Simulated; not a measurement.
# MgI2/MgI2 (1T bilayer): band gap by G0W0 on PBE, part 2 of 2

Aim: the quasiparticle gap of MgI2/MgI2 (1T bilayer), starting from PBE.

PBE, then G0W0 on it, plane waves, PAW. Known limits of the many-body steps: not at the basis limit; coarse mesh for a sheet; no spin-orbit coupling.

So far. Step 3 (Bands along the symmetry lines): The gap is indirect, with the least direct gap 0.41 eV higher.

## (4) One-shot GW

Now the one-shot GW correction: screening in the RPA, then the self-energy of the levels asked for.

This step: G0W0 on PBE, plane waves, PAW.

Contents of input.yaml:

```yaml
crystal:
  lattice:
    - [4.1287607801, 0.0, 0.0]
    - [-2.06438039, 3.5756117217, 0.0]
    - [0.0, 0.0, 43.6]
  atoms:
    - { symbol: Mg, position: [0.0, 0.0, 0.4215036239] }
    - { symbol: I, position: [0.3333333333, 0.6666666667, 0.4599560001] }
    - { symbol: I, position: [0.6666666667, 0.3333333333, 0.3829690009] }
    - { symbol: Mg, position: [0.3333333333, 0.6666666667, 0.5785012685] }
    - { symbol: I, position: [0.0, 0.0, 0.6170309991] }
    - { symbol: I, position: [0.6666666667, 0.3333333333, 0.540040629] }
  periodic: [true, true, false]
kpoints:
  mp_grid: { grid: [3, 3, 1] }
hamiltonian:
  xc: pbe
scf:
  occupations: { method: fixed }
  convergence: { dr2_threshold: 1.0e-10 }
gw:
  n_empty_bands: 949
  ecut_chi: 75.0
  qp_bands: [v2, c2]
  qp_kpoints: band_edges
  screening: { model: contour_deformation }
```

Started as:

```sh
> dft run input.yaml --threads 4 --pin off --max-ram 17510MiB --backend cpu --events-out ev --progress --plain --runs-dir out
```

Numbers of over 12 decimals in the logs are rounded to 6 here.

The log of the run:

```text
[...]
Crystal: 6 atoms, lattice volume = 643.660 Å³
Basis set: ecut = 420 eV, 12409 PW (Γ)
Bands: 53, of which v1, the nominal top of the filled ones, is band 44 counted from 1 (43 counted from 0)
Symmetry: 6 space group operations
[...]
k-points: 3 of 9 (time reversal used)
[...]
SCF iter   1: F=—  HF=-33905.285183 eV  |F-HF|=—  |Δ(HF+E_count)|=         —  Δρ=5.55e-4  dr2=5.10e-3  ethr=1.77e-3  ⟨swp⟩=8.3  Hψ=690  notcnv=0  defer=20
[...]
SCF iter  11: F=-33905.282278 eV  HF=-33905.282278 eV  |F-HF|=1.31e-10  |Δ(HF+E_count)|=  4.80e-10  Δρ=2.43e-8  dr2=5.26e-12  ethr=1.00e-12  ⟨swp⟩=38.0  Hψ=1181  notcnv=0
the search or the solves at the SCF's close seem to have found levels that the self-consistency loop had missed (the run counts 1). By its estimate they hold under 1e-12 electrons; where the run keeps them, the occupations were computed again with them
SCF 1 converged in 11 iterations: F = -33905.282278 eV  dr2 = 5.26e-12
[...]
G₀W₀ screening: q 1/3
[... further progress lines ...]
[...]
SCF converged after 11 iterations
Free energy (F): -33905.282278 eV
[...]
Internal energy: -33905.282278 eV  (E = F + TS)
E sigma→0 (E₀):  -33905.282278 eV
Fermi energy:    -6.294252 eV
[...]
--- Band table (eV) ---
  k-point 0: bands = [... 40 lower, -6.3486, -6.3486, -6.2943, -6.2943, -2.3511, -1.8631 (-1.8631°), -1.4074 (-1.4074°), -1.3439 (-1.3439°), ... 5 higher]
  k-point 1: bands = [... 40 lower, -7.0504, -6.7688, -6.7286, -6.6126, -2.3106, -2.1901, -0.9642, -0.7440, ... 5 higher]
  k-point 2: bands = [... 40 lower, -7.3210, -7.1424, -7.1329, -6.9626, -1.9587, -1.9035, -0.2476, 0.0283, ... 5 higher]
  ° read free of the cell's end (the report's vacuum.weakly_bound_levels)
--- G₀W₀: contour deformation, 6 samples at zero and on the imaginary axis and 1 off it, 9 q-points, 949 empty bands' worth ---
  eigenvalues of the whole cell's RPA ε∞ on this k-mesh (on a slab, of 1 + 4πα/V) = 1.2286, 2.3194, 2.3194; static W/v taken at q = 0 is 0.515973
  gw.qp_kpoints: band_edges: 3 of 3 stored k-points solved, in 1 pass; an edge of the gap read off the rows below is read off those points alone
    ik  band        ε_KS         Σx   Σc(E_QP)       V_xc       Z   E_QP_lin       E_QP  E_QP is
     0    43     -6.2943   -17.9449     1.7681   -15.0787  0.7866    -7.4111    -7.3923  root
     0    44     -6.2943   -17.9449     1.7681   -15.0787  0.7866    -7.4111    -7.3923  root
     0    45     -2.3511    -6.7902    -3.4087   -10.8558  0.8177    -1.6888    -1.6943  root
     0    46     -1.8631    -6.7380    -3.4530   -10.9549  0.8136    -1.0910    -1.0993  root
     1    43     -6.7286   -17.5249     1.8436   -14.5343  0.7828    -7.8978    -7.8755  root
     1    44     -6.6126   -17.6281     1.8106   -14.7039  0.7846    -7.7463    -7.7262  root
     1    45     -2.3106    -6.4259    -3.4771   -10.5927  0.8061    -1.6146    -1.6209  root
     1    46     -2.1901    -6.3068    -3.5081   -10.5162  0.8055    -1.4822    -1.4889  root
     2    43     -7.1329   -16.9568     1.8604   -13.9760  0.7822    -8.2743    -8.2532  root
     2    44     -6.9626   -17.1378     1.8057   -14.2231  0.7836    -8.0920    -8.0715  root
     2    45     -1.9587    -6.7923    -3.4126   -10.8967  0.8053    -1.2605    -1.2669  root
     2    46     -1.9035    -7.0071    -3.4365   -11.1626  0.8041    -1.1775    -1.1845  root
```

Elapsed: 11 min, on 4 threads of Arm Neoverse V1, shared host; peak memory 13 GiB; 42 min of CPU time.

This step gave:

* bands summed: 993
* plane waves in the screening matrix: 895
* q-points in the mesh: 9
* G0W0 gap on the mesh: 5.698 eV
* k of the valence top: 0, 0, 0
* k of the conduction bottom: 0, 0, 0
* starting gap on the mesh: 3.943 eV
* Z at the valence top: 0.7866
* Z at the conduction bottom: 0.8177
* least direct G0W0 gap on the computed points: 5.698 eV

The gap on the mesh goes from 3.94 eV to 5.70 eV, a correction of +1.75 eV. Between the two edge states, bare exchange in place of the xc potential would open the gap by 6.93 eV, and correlation takes back 5.18 eV. The start differs from the 3.54 eV found before because this mesh misses an edge.

Limits: finite bands, cutoff and mesh; coarse mesh for a sheet; no spin-orbit coupling. v1 is the top filled band, c1 the lowest empty one. Levels before and after the correction, in eV, zero at the valence-band top of each column:

```
           conduction bottom  valence top
Kohn-Sham               3.94         0.00
     G0W0               5.70         0.00
```

```
             level  occupation  energy (eV)
Kohn-Sham  Γ v2-v1           2        0.000
Kohn-Sham     Γ c1           0        3.943
Kohn-Sham     Γ c2           0        4.431
     G0W0  Γ v2-v1           2        0.000
     G0W0     Γ c1           0        5.698
     G0W0     Γ c2           0        6.293
```

The parts of the quasiparticle energy at the two band edges (eV; QP = start + Σx + Σc − Vxc):

```
 run               edge  start      Σx     Σc     Vxc     Z     QP
G0W0        valence top  -6.29  -17.94   1.77  -15.08  0.79  -7.39
G0W0  conduction bottom  -2.35   -6.79  -3.41  -10.86  0.82  -1.69
```

## (5) Spin-orbit coupling

Spin-orbit coupling can split or shift the edges; a non-collinear run measures by how much.

This step: DFT, PBE with spin-orbit coupling, plane waves, PAW.

input.yaml, the sections that differ from step 4:

```yaml
kpoints:
  mp_grid: { grid: [6, 6, 1] }
  band_path:
    path: [[0.0, 0.0, 0.0], [0.5, 0.0, 0.0], [0.3333333333, 0.3333333333, 0.0]]
    npoints: 1
scf:
  occupations: { method: fixed }
  n_extra_bands: 12
magnetization:
  noncollinear: true
  spin_orbit: true
output:
  eigenvalues: true
  forces: true
  stress: true
  write_density: true
  write_potential: true
  elf: true
  volumetric_format: npy
# crystal, hamiltonian: as in step 4
# gw: removed
```

The log of the run:

```text
[...]
non-collinear run that drives no moment, with spin-orbit: no starting moment large enough to seed its density (crystal.atoms[].spin), no starting occupations that ask for one, no magnetisation constraint and no magnetic field, so the semilocal B_xc is pinned to zero
Crystal: 6 atoms, lattice volume = 643.660 Å³
Basis set: ecut = 420 eV, 12409 PW (Γ), exchange–correlation on 60×60×600 points (8 copies of the dense FFT grid, shifted against one another)
Bands: 100, of which v1, the nominal top of the filled ones, is band 88 counted from 1 (87 counted from 0)
Symmetry: 6 space group operations + 6 with time reversal
[...]
k-points: 7 of 36 (time reversal used)
Projection manifold: j_resolved (fully-relativistic pseudo-atomic orbitals)
[...]
SCF iter   1: F=—  HF=-33918.050491 eV  |F-HF|=—  |Δ(HF+E_count)|=         —  Δρ=9.38e-3  dr2=1.06e0  dr2_m=0.00e0 (ungated)  ethr=1.23e-3  |M|=0.00e0 ∫|m|=0.00e0 μB  |m|>n=0.0e0 m-floor=0.0e0 τ_xc=0.0e0  β_m=0.30  ⟨swp⟩=2.0  Hψ=3910  notcnv=0  defer=56
[...]
spin=Noncollinear: Resta preconditioning applied to the charge; magnetization (m_x, m_y, m_z) channels mix plain (no charge-response kernel on spin).
SCF iter   2: F=—  HF=-33917.852706 eV  |F-HF|=—  |Δ(HF+E_count)|=   1.98e-1  Δρ=6.36e-3  dr2=4.04e-1  dr2_m=0.00e0 (ungated)  ethr=1.20e-3  |M|=0.00e0 ∫|m|=0.00e0 μB  |m|>n=0.0e0 m-floor=0.0e0 τ_xc=0.0e0  β_m=0.54  ⟨swp⟩=3.3  Hψ=773  notcnv=0  defer=56
[...]
site 1: m = (+0.0000, +0.0000, +0.0000) μB, |m| = 0.0000 μB  (R = 1.20 Å)
  site 2: m = (+0.0000, +0.0000, +0.0000) μB, |m| = 0.0000 μB  (R = 1.20 Å)
  site 3: m = (+0.0000, +0.0000, +0.0000) μB, |m| = 0.0000 μB  (R = 1.20 Å)
  site 4: m = (+0.0000, +0.0000, +0.0000) μB, |m| = 0.0000 μB  (R = 1.20 Å)
  site 5: m = (+0.0000, +0.0000, +0.0000) μB, |m| = 0.0000 μB  (R = 1.20 Å)
Free energy (F): -33917.787066 eV
[...]
Internal energy: -33917.787066 eV  (E = F + TS)
E sigma→0 (E₀):  -33917.787066 eV
Fermi energy:    -5.960499 eV
[...]
--- Forces (eV/Å), atoms counted from 1 ---
  atom   1  Mg     0.00000000     0.00000000    -0.02625132
  atom   2  I     -0.00000000     0.00000000     0.00491449
  atom   3  I      0.00000000    -0.00000000    -0.11419928
  atom   4  Mg     0.00000000    -0.00000000     0.02645436
  atom   5  I      0.00000000    -0.00000000     0.11402240
  atom   6  I     -0.00000000     0.00000000    -0.00494719
  max |Σ_I F_I| component: 6.53e-6 eV/Å
--- 2D stress c σ (N/m, compression-positive) ---
        2.039353      -0.000000       0.000000
       -0.000000       2.039353       0.000000
        0.000000       0.000000       0.000000
  P = ½ c Tr σ = 2.0394 N/m
--- Band table (eV; the first three rows and the last of 7) ---
  k-point 0: bands = [... 84 lower, -6.0173, -6.0173, -5.9605, -5.9605, -2.3583, -2.3583, -1.8694 (-1.8694°), -1.8694 (-1.8694°), ... 8 higher]
  k-point 1: bands = [... 84 lower, -6.3280, -6.3148, -6.1640, -6.1582, -1.6204 (-1.6204°), -1.6154 (-1.6154°), -1.4999 (-1.4999°), -1.4954 (-1.4954°), ... 8 higher]
  k-point 2: bands = [... 84 lower, -6.5728, -6.5603, -6.3959, -6.3911, -2.3193, -2.3079, -2.2006, -2.1878, ... 8 higher]
  k-point 6: bands = [... 84 lower, -7.0503, -7.0267, -6.9576, -6.9091, -1.9740, -1.9734, -1.9141, -1.9036, ... 8 higher]
  ° read free of the cell's end (the report's vacuum.weakly_bound_levels)
[key lines of the parts left out:]
SCF converged after 9 iterations
Magnetization: |M| = 0.0000 μB,  M = (+0.0000, +0.0000, +0.0000) μB
```

The job ended after 85 s (4 threads; peak memory 4.1 GiB; 5.6 min of CPU time).

Numbers from this step:

```
gap                             : 3.189 eV
valence top at                  : Γ
conduction bottom at            : M
least direct gap                : 3.602 eV
cell height                     : 43.60 Å
thickness between outer atoms   : 10.21 Å
ionisation potential (top face) : 5.957 eV
electron affinity (top face)    : 2.768 eV
```

The gap stands −0.36 eV against PBE.

With spin-orbit coupling the PBE gap goes from 3.545 eV to 3.189 eV, a change of −0.356 eV, read at the same corners and edge points and on the mesh. Added to the G0W0 gap, 5.698 eV, it gives 5.342 eV.

## (6) What came out

```
PBE gap                    : 3.54 eV, indirect
G0W0 gap on the mesh       : 5.70 eV, from k = Γ to k = Γ
with the spin-orbit change : 5.34 eV
GW settings                : 3×3×1 mesh, 949 empty bands, screening to 75 eV
known limits               : not at the basis limit; coarse mesh for a sheet
```

The starting gap on the GW mesh lies 0.40 eV above that of the first step, which used other files or more points, so the gap over the zone is lower by roughly that much. G0W0 changes the gap by +1.75 eV, from 3.94 eV to 5.70 eV on the mesh: the valence edge shifts by −1.10 eV and the conduction edge by +0.66 eV on the run's own scale; in a sheet such absolute shifts are far from their band limit. Z is 0.79 and 0.82 at the edges, as usual for well-defined quasiparticles. The GW step took 11 min, about 31 times the 21 s of the PBE step. The run is at finite bands, cutoff and mesh; with a second rung (427 bands and 41 eV gave 5.51 eV, 993 bands and 75 eV 5.70 eV), a line in one over the bands estimates the limit at 5.84 eV on this mesh. The mesh in the plane is coarse for a sheet; gap and any exciton binding can still move on denser ones.

[Paths, hosts, dates, memory and timing lines, banners, echoed tables and standing remarks are left out of the program output.]

[Logs are printed without paths, hosts, clocks, repeated set-up lines and the standing remarks that a program may print on its own settings, such as how far it seeks lower states.]

[Runs of the session that timed out or met a known fault of the program may be left out.]

[Cells called generated may have been cut or substituted from an entry of the Crystallography Open Database or the Materials Project.]

[Hosts, paths, dates, database ids (printed as entryN), source tags and the programs' standing remarks are cut or masked in the printed files.]
